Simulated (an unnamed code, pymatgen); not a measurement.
# What cell gives these lines?

A single-phase powder gives the lines below with Cu Kα (mean) X-rays, λ = 1.54184 Å. It contains Cd and Be.

Simulated with pymatgen: kinematic powder X-ray diffraction, neutral independent atoms without anomalous dispersion, Lorentz-polarisation factor of an unpolarised beam without monochromator; isotropic B of 0.66 Å² (Cd) and 1.71 Å² (Be). Listed are lines of intensity 0.5 or more between 5° and 80°.

2θ in degrees (relative intensity): 23.034 (24), 26.658 (13), 38.057 (100), 44.954 (12), 47.070 (3.4), 54.915 (16), 60.325 (4.4), 62.063 (4.0), 68.765 (29), 73.592 (3.0)

Q: What are the crystal system, the lattice parameters and the possible space groups?

Take 1/d² = (2 sin θ/λ)² for each line. The values are whole multiples N of one number, 0.022358 Å⁻², so the metric is cubic with N = h² + k² + l².

| 2θ (°) | 1/d² (Å⁻²) | N | hkl | a = d√N (Å) |
| --- | --- | --- | --- | --- |
| 23.034 | 0.06707 | 3 | 111 | 6.6878 |
| 26.658 | 0.08943 | 4 | 200 | 6.6879 |
| 38.057 | 0.17886 | 8 | 220 | 6.6878 |
| 44.954 | 0.24593 | 11 | 311 | 6.6879 |
| 47.070 | 0.26829 | 12 | 222 | 6.6879 |
| 54.915 | 0.35773 | 16 | 400 | 6.6878 |
| 60.325 | 0.42479 | 19 | 331 | 6.6879 |
| 62.063 | 0.44715 | 20 | 420 | 6.6879 |
| 68.765 | 0.53659 | 24 | 422 | 6.6878 |
| 73.592 | 0.60365 | 27 | 511, 333 | 6.6879 |

Cell: a = 6.6879 Å; volume 299.1 Å³.

All indices obey h, k, l all odd or all even, so the lattice is face-centred (F). The space group sets no further condition on zones or rows. Absences alone leave F23, Fm-3, F432, F-43m and Fm-3m; intensities must choose among them.

The lines alone don't give the cell's content. In the model, 4 formula units of BeCd3 fill the cell, 18.7 Å³ a site, density 7.69 g/cm³.

Structure used (BeCd3, Fm-3m (no. 225)):

| site | atom | x | y | z |
| --- | --- | --- | --- | --- |
| 4b | Cd | 1/2 | 0 | 0 |
| 8c | Cd | 1/4 | 1/4 | 3/4 |
| 4a | Be | 0 | 0 | 0 |

A made-up structure: cell and coordinates come from a r2SCAN relaxation of a made-up starting structure.

Wall times of the underlying runs (BeCd3), all on 4 threads of AMD EPYC 9B45 (Zen 5), shared host:

| program | run | level | atoms | k-mesh | cutoff | wall time |
| --- | --- | --- | --- | --- | --- | --- |
| pymatgen | X-ray powder pattern | – | – | – | – | 0.85 s |
| unnamed code | cell relaxation | r2SCAN | 4 | 7×7×7 | 500 eV | 4 s |

[A formula made up here can match a known compound.]
